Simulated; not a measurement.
# Rb2CdSe2O6 (R-3m): the gap under strain at three levels, part 2 of 5

Aim: how the gap of Rb2CdSe2O6 (R-3m) follows strain, by a semilocal functional, a hybrid and G0W0.

A semilocal functional, HSE06 and G0W0, plane waves, PAW. Known limits of the many-body steps: not at the basis limit; d shell near the gap, gap tends to lie low; no spin-orbit coupling.

So far. Step 4 (Unstrained: PBE): The gap is indirect, with the least direct gap 0.17 eV higher.

### Step 5. Unstrained: G0W0

Now the one-shot GW correction: screening in the RPA, then the self-energy of the levels asked for. This step takes PAW set soft_1 files.

This step: G0W0 on PBE, plane waves, PAW; PAW set soft_1.

input.yaml

```yaml
crystal:
  lattice:
    - [2.87515, 1.6599686265, 6.5561666667]
    - [-2.87515, 1.6599686265, 6.5561666667]
    - [0.0, -3.3199372529, 6.5561666667]
  atoms:
    - { symbol: Rb, position: [0.8022665693, 0.8022665693, 0.8022665693] }
    - { symbol: Rb, position: [0.1977334307, 0.1977334307, 0.1977334307] }
    - { symbol: Cd, position: [0.0, 0.0, 0.0] }
    - { symbol: Se, position: [0.6258540386, 0.6258540386, 0.6258540386] }
    - { symbol: Se, position: [0.3741459614, 0.3741459614, 0.3741459614] }
    - { symbol: O, position: [0.7448088786, 0.27651698, 0.7448088786] }
    - { symbol: O, position: [0.7448088786, 0.7448088786, 0.27651698] }
    - { symbol: O, position: [0.27651698, 0.7448088786, 0.7448088786] }
    - { symbol: O, position: [0.2551911214, 0.72348302, 0.2551911214] }
    - { symbol: O, position: [0.72348302, 0.2551911214, 0.2551911214] }
    - { symbol: O, position: [0.2551911214, 0.2551911214, 0.72348302] }
kpoints:
  mp_grid: { grid: [4, 4, 4] }
hamiltonian:
  xc: pbe
  pseudopotentials: { kind: paw, paw: { folder: soft_1 } }
scf:
  occupations: { method: fixed }
gw:
  n_empty_bands: 706
  ecut_chi: 140
  qp_bands: [v3, c3]
  qp_kpoints: band_edges
  screening: { model: contour_deformation }
```

The run is started by

```console
> dft run input.yaml --threads 2 --pin off --max-ram 92160MiB --backend cuda --events-out ev --progress --plain --runs-dir out --devices 1 --max-vram 13GiB
```

Numbers of over 12 decimals in the logs are rounded to 6 here.

Output:

```text
GPUs: using 1 of 1 available (devices: 1).
[...]
GPU FFT provider: cuFFT
GPU libraries: cuBLAS 13.8.2, cuFFT 12.4.0, cuSOLVER 12.3.4
Crystal: 11 atoms, lattice volume = 187.742 Å³
Basis set: ecut = 420 eV, 3717 PW (Γ)
Bands: 64, of which v1, the nominal top of the filled ones, is band 53 counted from 1 (52 counted from 0)
Symmetry: 12 space group operations
[...]
k-points: 13 of 64
[...]
GPU buffer pool allocated for 125000 grid points (all kernels)
[...]
SCF iter   1: F=—  HF=-29140.416191 eV  |F-HF|=—  |Δ(HF+E_count)|=         —  Δρ=8.31e-2  dr2=2.58e1  ethr=3.10e-3  ⟨swp⟩=4.8  Hψ=2667  notcnv=0  defer=100
[...]
SCF iter  11: F=-29131.121936 eV  HF=-29131.121936 eV  |F-HF|=8.09e-9  |Δ(HF+E_count)|=   2.16e-7  Δρ=2.01e-6  dr2=8.31e-9  ethr=9.43e-11  ⟨swp⟩=11.9  Hψ=3744  notcnv=0
SCF 1 converged in 11 iterations: F = -29131.121936 eV  dr2 = 8.31e-9
[...]
0    51      5.4143   -27.7448     4.2929   -22.5027  0.7568     4.4518     4.4651  root
     0    52      5.4143   -27.7448     4.2929   -22.5027  0.7568     4.4518     4.4651  root
     0    53      5.4676   -26.3423     4.7372   -20.6321  0.7428     4.4788     4.4945  root
     0    54      9.4948   -10.0183    -4.0285   -14.9270  0.8314    10.3812    10.3750  root
     0    55     10.3129   -10.9678    -3.3350   -15.3994  0.8076    11.4206    11.4095  root
     0    56     10.3129   -10.9678    -3.3350   -15.3994  0.8076    11.4206    11.4095  root
     1    51      5.2331   -26.0765     4.6825   -20.3939  0.7434     4.2158     4.2331  root
     1    52      5.4336   -27.5227     4.3691   -22.2056  0.7544     4.4722     4.4857  root
[...]
12    53      5.4502   -23.6653     3.2007   -19.3937  0.7690     4.3635     4.3794  root
    12    54      9.7744   -10.9058    -4.1532   -16.0845  0.8240    10.8089    10.7999  root
    12    55     10.3413   -10.3840    -3.7836   -15.2152  0.8252    11.3982    11.3889  root
    12    56     10.3946   -10.9702    -3.4165   -15.5028  0.8063    11.5225    11.5107  root
[key lines of the parts left out:]
SCF converged after 11 iterations
Free energy (F): -29131.121936 eV
Fermi energy:    5.612632 eV
```

The job ended after 57 s (1 × NVIDIA H100 80GB HBM3 (shared by 6 runs) with 2 threads of AMD EPYC 7R13 (Zen 3), shared host; peak memory 3 GiB).

This step gave:

* bands summed: 759
* RPA ε∞ on this mesh (eigenvalues): 2.659, 3.320, 3.320
* plane waves in the screening matrix: 685
* q-points in the mesh: 64
* G0W0 gap on the mesh: 5.789 eV
* k of the valence top: 0.25, -0.5, -0.25
* k of the conduction bottom: 0, 0, 0
* starting gap on the mesh: 3.882 eV
* Z at the valence top: 0.7639
* Z at the conduction bottom: 0.8314
* least direct G0W0 gap on the computed points: 5.880 eV

The gap on the mesh goes from 3.88 eV to 5.79 eV, a correction of +1.91 eV. Between the two edge states, bare exchange in place of the xc potential would open the gap by 9.42 eV, and correlation takes back 7.52 eV. The start differs from the 3.86 eV found before because this mesh misses an edge.

### Step 6. Unstrained: HSE06

HSE06 mixes in a quarter of exact exchange at short range. Exchange couples all pairs of k points, which makes a full band path dear, so levels are read on the mesh and at chosen points.

This step: DFT, HSE06, plane waves, PAW; PAW set soft_1.

Edit input.yaml of step 5 so:

```diff
@@ -19,4 +19,16 @@
   mp_grid: { grid: [4, 4, 4] }
+  band_path:
+    path:
+      - [0.0, 0.0, 0.0]
+      - [0.5, 0.5, 0.5]
+      - [0.79059589, 0.20940411, 0.5]
+      - [0.5, -0.20940411, 0.20940411]
+      - [0.5, 0.0, 0.0]
+      - [0.35470205, -0.35470205, 0.0]
+      - [0.64529795, 0.0, 0.35470205]
+      - [0.5, 0.0, 0.5]
+      - [0.0, 0.3333333333, -0.3333333333]
+    npoints: 1
 hamiltonian:
-  xc: pbe
+  xc: hse06
   pseudopotentials: { kind: paw, paw: { folder: soft_1 } }
@@ -24,7 +36,4 @@
   occupations: { method: fixed }
-gw:
-  n_empty_bands: 706
-  ecut_chi: 140
-  qp_bands: [v3, c3]
-  qp_kpoints: band_edges
-  screening: { model: contour_deformation }
+  n_extra_bands: 7
+output:
+  eigenvalues: true
```

Output:

```text
[...]
GPUs: using 1 of 1 available (devices: 1).
[...]
davidson cushion auto → on  (no smearing: the cushion is to keep the highest requested band from converging to the state above it; pin scf.eigensolver.cushion to override)
[...]
GPU FFT provider: cuFFT
GPU libraries: cuBLAS 13.8.2, cuFFT 12.4.0, cuSOLVER 12.3.4
Crystal: 11 atoms, lattice volume = 187.742 Å³
Basis set: ecut = 420 eV, 3717 PW (Γ)
[...]
Fermi energy:    4.612012 eV
[...]
--- Band table (eV; the first three rows and the last of 13) ---
  k-point 0: bands = [... 49 lower, 4.2163, 4.2392, 4.2392, 4.2421, 10.0733, 10.6911, 10.6911, 11.6100, ... 3 higher]
  k-point 1: bands = [... 49 lower, 3.9821, 4.1518, 4.2500, 4.4685, 10.3771, 10.6589, 10.9897, 12.1498, ... 3 higher]
  k-point 2: bands = [... 49 lower, 3.8683, 4.2588, 4.3043, 4.5897, 10.5884, 10.6961, 11.5950, 12.6308, ... 3 higher]
  k-point 12: bands = [... 49 lower, 4.1544, 4.1759, 4.1809, 4.4835, 10.4095, 10.7911, 10.7911, 10.8776, ... 3 higher]
[key lines of the parts left out:]
Free energy (F): -29140.920362 eV
```

It took 79 s on 1 × NVIDIA H100 80GB HBM3 (shared by 6 runs) with 2 threads; peak memory 1.9 GiB; 2 min of CPU time.

This step gave:

| Property | Result |
| --- | --- |
| gap | 5.445 eV |
| valence top at | S_0 |
| conduction bottom at | Γ |
| least direct gap | 5.663 eV |

The gap stands +1.58 eV against PBE.

### Step 7. Hydrostatic +2.0 %: relaxing the ions

This step: DFT, PBE, plane waves, PAW; PAW set soft_1.

The cell differs from the one that the last finished run ended in (a 7.349 → 7.496 Å, b 7.349 → 7.496 Å, c 7.349 → 7.496 Å).

input.yaml

```yaml
crystal:
  lattice:
    - [2.932653, 1.693167999, 6.68729]
    - [-2.932653, 1.693167999, 6.68729]
    - [0.0, -3.386335998, 6.68729]
  atoms:
    - { symbol: Rb, position: [0.8022665693, 0.8022665693, 0.8022665693] }
    - { symbol: Rb, position: [0.1977334307, 0.1977334307, 0.1977334307] }
    - { symbol: Cd, position: [0.0, 0.0, 0.0] }
    - { symbol: Se, position: [0.6258540386, 0.6258540386, 0.6258540386] }
    - { symbol: Se, position: [0.3741459614, 0.3741459614, 0.3741459614] }
    - { symbol: O, position: [0.7448088786, 0.27651698, 0.7448088786] }
    - { symbol: O, position: [0.7448088786, 0.7448088786, 0.27651698] }
    - { symbol: O, position: [0.27651698, 0.7448088786, 0.7448088786] }
    - { symbol: O, position: [0.2551911214, 0.72348302, 0.2551911214] }
    - { symbol: O, position: [0.72348302, 0.2551911214, 0.2551911214] }
    - { symbol: O, position: [0.2551911214, 0.2551911214, 0.72348302] }
kpoints:
  mp_grid: { grid: [4, 4, 4] }
hamiltonian:
  xc: pbe
  pseudopotentials: { kind: paw, paw: { folder: soft_1 } }
scf:
  occupations: { method: fermi_dirac, width: 0.02 }
relax:
  f_tol: 0.01
```

Output:

```text
GPUs: using 1 of 1 available (devices: 1).
[...]
GPU FFT provider: cuFFT
GPU libraries: cuBLAS 13.8.2, cuFFT 12.4.0, cuSOLVER 12.3.4
Crystal: 11 atoms, lattice volume = 199.233 Å³
Basis set: ecut = 420 eV, 3875 PW (Γ), exchange–correlation on 108×108×108 points (8 copies of the dense FFT grid, shifted against one another)
Bands: 64, of which v1, the nominal top of the filled ones, is band 53 counted from 1 (52 counted from 0)
[...]
- { symbol: Cd, position: [0, 0, 0] }
    - { symbol: Se, position: [0.626746, 0.626746, 0.626746] }
    - { symbol: Se, position: [0.373254, 0.373254, 0.373254] }
    - { symbol: O, position: [0.744862, 0.282291, 0.744862] }
    - { symbol: O, position: [0.744862, 0.744862, 0.282291] }
    - { symbol: O, position: [0.282291, 0.744862, 0.744862] }
    - { symbol: O, position: [0.255138, 0.717709, 0.255138] }
    - { symbol: O, position: [0.717709, 0.255138, 0.255138] }
    - { symbol: O, position: [0.255138, 0.255138, 0.717709] }
[key lines of the parts left out:]
SCF converged after 2 iterations
Free energy (F): -29131.207706 eV
Fermi energy:    6.805912 eV
```

The job ended after 12 s (1 × NVIDIA H100 80GB HBM3 (shared by 6 runs) with 2 threads; peak memory 1 GiB; 11 s of CPU time).

The steps of the relaxation:

| step | energy less that of the first step (eV) | largest force component (eV/Å) |
| --- | --- | --- |
| 1 | 0.0000 | 1.0778 |
| 2 | -0.0552 | 0.3726 |
| 3 | -0.0711 | 0.0604 |
| 4 | -0.0718 | 0.0063 |
| 5 | -0.0718 | 0.0062 |

Forces are held to the 12 operations that the run works with; a distortion that breaks them can't arise in this run.

The atoms that moved most (Å):

| atom | dx | dy | dz | length |
| --- | --- | --- | --- | --- |
| O10 | -0.017 | -0.010 | -0.039 | 0.044 |
| O9 | 0.017 | -0.010 | -0.039 | 0.044 |
| O11 | 0.000 | 0.019 | -0.039 | 0.044 |
| O8 | 0.017 | 0.010 | 0.039 | 0.044 |
| O6 | -0.017 | 0.010 | 0.039 | 0.044 |
| O7 | 0.000 | -0.019 | 0.039 | 0.044 |
| Se4 | 0.000 | 0.000 | 0.018 | 0.018 |
| Se5 | 0.000 | 0.000 | -0.018 | 0.018 |

The relaxed structure:

```cif
data_structure
_symmetry_space_group_name_H-M 'P 1'
_symmetry_Int_Tables_number 1
_cell_length_a 7.4958
_cell_length_b 7.4958
_cell_length_c 7.4958
_cell_angle_alpha 46.063
_cell_angle_beta 46.063
_cell_angle_gamma 46.063
_cell_volume 199.23
loop_
_atom_site_label
_atom_site_type_symbol
_atom_site_fract_x
_atom_site_fract_y
_atom_site_fract_z
_atom_site_occupancy
Rb1 Rb 0.80233 0.80233 0.80233 1
Rb2 Rb 0.19767 0.19767 0.19767 1
Cd3 Cd 0.00000 0.00000 0.00000 1
Se4 Se 0.62675 0.62675 0.62675 1
Se5 Se 0.37325 0.37325 0.37325 1
O6 O 0.74486 0.28229 0.74486 1
O7 O 0.74486 0.74486 0.28229 1
O8 O 0.28229 0.74486 0.74486 1
O9 O 0.25514 0.71771 0.25514 1
O10 O 0.71771 0.25514 0.25514 1
O11 O 0.25514 0.25514 0.71771 1
```

### Step 8. Hydrostatic +2.0 %: PBE

input.yaml

```yaml
crystal:
  lattice:
    - [2.932653, 1.693167999, 6.68729]
    - [-2.932653, 1.693167999, 6.68729]
    - [0.0, -3.386335998, 6.68729]
  atoms:
    - { symbol: Rb, position: [0.8023267606, 0.8023267606, 0.8023267606] }
    - { symbol: Rb, position: [0.1976732394, 0.1976732394, 0.1976732394] }
    - { symbol: Cd, position: [0.0, 0.0, 0.0] }
    - { symbol: Se, position: [0.6267462353, 0.6267462353, 0.6267462353] }
    - { symbol: Se, position: [0.3732537647, 0.3732537647, 0.3732537647] }
    - { symbol: O, position: [0.7448619633, 0.2822914532, 0.7448619633] }
    - { symbol: O, position: [0.7448619633, 0.7448619633, 0.2822914532] }
    - { symbol: O, position: [0.2822914532, 0.7448619633, 0.7448619633] }
    - { symbol: O, position: [0.2551380367, 0.7177085468, 0.2551380367] }
    - { symbol: O, position: [0.7177085468, 0.2551380367, 0.2551380367] }
    - { symbol: O, position: [0.2551380367, 0.2551380367, 0.7177085468] }
kpoints:
  mp_grid: { grid: [6, 6, 6] }
  band_path:
    path:
      - [0.0, 0.0, 0.0]
      - [0.5, 0.5, 0.5]
      - [0.79059589, 0.20940411, 0.5]
      - [0.5, -0.20940411, 0.20940411]
      - [0.5, 0.0, 0.0]
      - [0.35470205, -0.35470205, 0.0]
      - [0.64529795, 0.0, 0.35470205]
      - [0.5, 0.0, 0.5]
      - [0.0, 0.3333333333, -0.3333333333]
    npoints: 1
hamiltonian:
  xc: pbe
  pseudopotentials: { kind: paw, paw: { folder: soft_1 } }
scf:
  occupations: { method: fermi_dirac, width: 0.02 }
  n_extra_bands: 7
output:
  eigenvalues: true
  forces: true
  stress: true
```

Output:

```text
[...]
GPUs: using 1 of 1 available (devices: 1).
[...]
GPU FFT provider: cuFFT
GPU libraries: cuBLAS 13.8.2, cuFFT 12.4.0, cuSOLVER 12.3.4
Crystal: 11 atoms, lattice volume = 199.233 Å³
Basis set: ecut = 420 eV, 3875 PW (Γ), exchange–correlation on 108×108×108 points (8 copies of the dense FFT grid, shifted against one another)
[...]
k-point 0: bands = [... 49 lower, 4.7173, 4.7193, 4.7193, 4.8652, 8.5335, 9.7942, 9.7942, 10.1200, ... 3 higher]
  k-point 1: bands = [... 49 lower, 4.6559, 4.7048, 4.7876, 4.8378, 8.8446, 9.7516, 9.7669, 10.4085, ... 3 higher]
  k-point 2: bands = [... 49 lower, 4.5858, 4.6673, 4.7645, 4.9536, 9.2816, 9.7786, 10.1336, 10.8448, ... 3 higher]
  k-point 31: bands = [... 49 lower, 4.6441, 4.7410, 4.8396, 4.8595, 8.7748, 9.5038, 9.8753, 9.8753, ... 3 higher]
[key lines of the parts left out:]
SCF converged after 11 iterations
Free energy (F): -29131.208019 eV
Fermi energy:    6.817861 eV
P = ⅓ Tr σ = -0.1293 GPa (-1.293 kbar)
```

Wall time 10 s (1 × NVIDIA H100 80GB HBM3 (shared by 6 runs) with 2 threads); peak memory 1 GiB.

Numbers from this step:

```yaml
pressure: -0.1293 GPa
gap: 3.498 eV
valence_top_at: k = (0.000, 0.333, -0.333)
conduction_bottom_at: Γ
least_direct_gap: 3.668 eV
```

The gap is indirect, with the least direct gap 0.17 eV higher.

### Step 9. Hydrostatic +2.0 %: G0W0

This step: G0W0 on PBE, plane waves, PAW; PAW set soft_1.

input.yaml, the sections that differ from step 8:

```yaml
kpoints:
  mp_grid: { grid: [4, 4, 4] }
scf:
  occupations: { method: fixed }
gw:
  n_empty_bands: 706
  ecut_chi: 140
  qp_bands: [v3, c3]
  qp_kpoints: band_edges
  screening: { model: contour_deformation }
# crystal, hamiltonian: as in step 8
# output: removed
```

Output:

```text
GPUs: using 1 of 1 available (devices: 1).
[...]
GPU FFT provider: cuFFT
GPU libraries: cuBLAS 13.8.2, cuFFT 12.4.0, cuSOLVER 12.3.4
Crystal: 11 atoms, lattice volume = 199.233 Å³
Basis set: ecut = 420 eV, 3875 PW (Γ)
Bands: 64, of which v1, the nominal top of the filled ones, is band 53 counted from 1 (52 counted from 0)
Symmetry: 12 space group operations
[...]
k-points: 13 of 64
[...]
1    52      4.7658   -26.9632     4.4343   -21.5869  0.7463     3.8092     3.8239  root
[...]
12    53      4.8596   -23.5102     3.2113   -19.2311  0.7645     3.7748     3.7919  root
    12    54      8.7748   -10.6768    -4.0512   -15.7283  0.8220     9.7840     9.7750  root
    12    55      9.5038   -10.0008    -3.6557   -14.6657  0.8243    10.5222    10.5130  root
    12    56      9.8753   -10.8926    -3.4022   -15.4329  0.8030    11.0271    11.0134  root
[key lines of the parts left out:]
SCF converged after 11 iterations
Free energy (F): -29131.207865 eV
Fermi energy:    5.014235 eV
```

It took 63 s on 1 × NVIDIA H100 80GB HBM3 (shared by 6 runs) with 2 threads; peak memory 3.1 GiB; 97 s of CPU time.

Numbers from this step:

| Item | Value |
| --- | --- |
| bands summed | 759 |
| RPA ε∞ on this mesh (eigenvalues) | 2.570, 3.256, 3.256 |
| plane waves in the screening matrix | 775 |
| G0W0 gap on the mesh | 5.421 eV |
| k of the valence top | 0.25, -0.5, -0.25 |
| k of the conduction bottom | 0, 0, 0 |
| starting gap on the mesh | 3.519 eV |
| least direct G0W0 gap on the computed points | 5.510 eV |

The gap on the mesh goes from 3.52 eV to 5.42 eV, a correction of +1.90 eV. Between the two edge states, bare exchange in place of the xc potential would open the gap by 9.29 eV, and correlation takes back 7.38 eV. The start differs from the 3.50 eV found before because this mesh misses an edge.

### Step 10. Hydrostatic +2.0 %: HSE06

This step: DFT, HSE06, plane waves, PAW; PAW set soft_1.

Edit input.yaml of step 9 so:

```diff
@@ -19,4 +19,16 @@
   mp_grid: { grid: [4, 4, 4] }
+  band_path:
+    path:
+      - [0.0, 0.0, 0.0]
+      - [0.5, 0.5, 0.5]
+      - [0.79059589, 0.20940411, 0.5]
+      - [0.5, -0.20940411, 0.20940411]
+      - [0.5, 0.0, 0.0]
+      - [0.35470205, -0.35470205, 0.0]
+      - [0.64529795, 0.0, 0.35470205]
+      - [0.5, 0.0, 0.5]
+      - [0.0, 0.3333333333, -0.3333333333]
+    npoints: 1
 hamiltonian:
-  xc: pbe
+  xc: hse06
   pseudopotentials: { kind: paw, paw: { folder: soft_1 } }
@@ -24,7 +36,4 @@
   occupations: { method: fixed }
-gw:
-  n_empty_bands: 706
-  ecut_chi: 140
-  qp_bands: [v3, c3]
-  qp_kpoints: band_edges
-  screening: { model: contour_deformation }
+  n_extra_bands: 7
+output:
+  eigenvalues: true
```

Output:

```text
[...]
GPUs: using 1 of 1 available (devices: 1).
[...]
GPU FFT provider: cuFFT
GPU libraries: cuBLAS 13.8.2, cuFFT 12.4.0, cuSOLVER 12.3.4
Crystal: 11 atoms, lattice volume = 199.233 Å³
Basis set: ecut = 420 eV, 3875 PW (Γ)
Bands: 60, of which v1, the nominal top of the filled ones, is band 53 counted from 1 (52 counted from 0)
Symmetry: 12 space group operations
[...]
k-points: 13 of 64
[...]
Fermi energy:    4.029787 eV
[...]
--- Band table (eV; the first three rows and the last of 13) ---
  k-point 0: bands = [... 49 lower, 3.5542, 3.5542, 3.6218, 3.7247, 9.0970, 10.1881, 10.1881, 10.7304, ... 3 higher]
  k-point 1: bands = [... 49 lower, 3.4100, 3.5856, 3.6148, 3.9006, 9.5855, 10.1486, 10.3146, 11.2979, ... 3 higher]
  k-point 2: bands = [... 49 lower, 3.3041, 3.5978, 3.7646, 4.0163, 9.8609, 10.1811, 10.9622, 11.7846, ... 3 higher]
  k-point 12: bands = [... 49 lower, 3.4860, 3.5948, 3.6314, 3.9008, 9.3879, 10.0117, 10.2868, 10.2868, ... 3 higher]
[key lines of the parts left out:]
Free energy (F): -29140.890689 eV
```

The job ended after 76 s (1 × NVIDIA H100 80GB HBM3 (shared by 6 runs) with 2 threads; peak memory 1.9 GiB).

Numbers from this step:

- gap: 5.051 eV
- valence top at: k = (0.000, 0.333, -0.333)
- conduction bottom at: Γ
- least direct gap: 5.372 eV

The gap stands +1.55 eV against PBE.

(Continued in part 3 of 5.)

[Paths, hosts, dates, memory and timing lines, banners, echoed tables and standing remarks are left out of the program output.]

[Logs are printed without paths, hosts, clocks, repeated set-up lines and the standing remarks that a program may print on its own settings, such as how far it seeks lower states.]

[Runs of the session that timed out or met a known fault of the program may be left out.]

[Cells called generated may have been cut or substituted from an entry of the Crystallography Open Database or the Materials Project.]

[Hosts, paths, dates, database ids (printed as entryN), source tags and the programs' standing remarks are cut or masked in the printed files.]
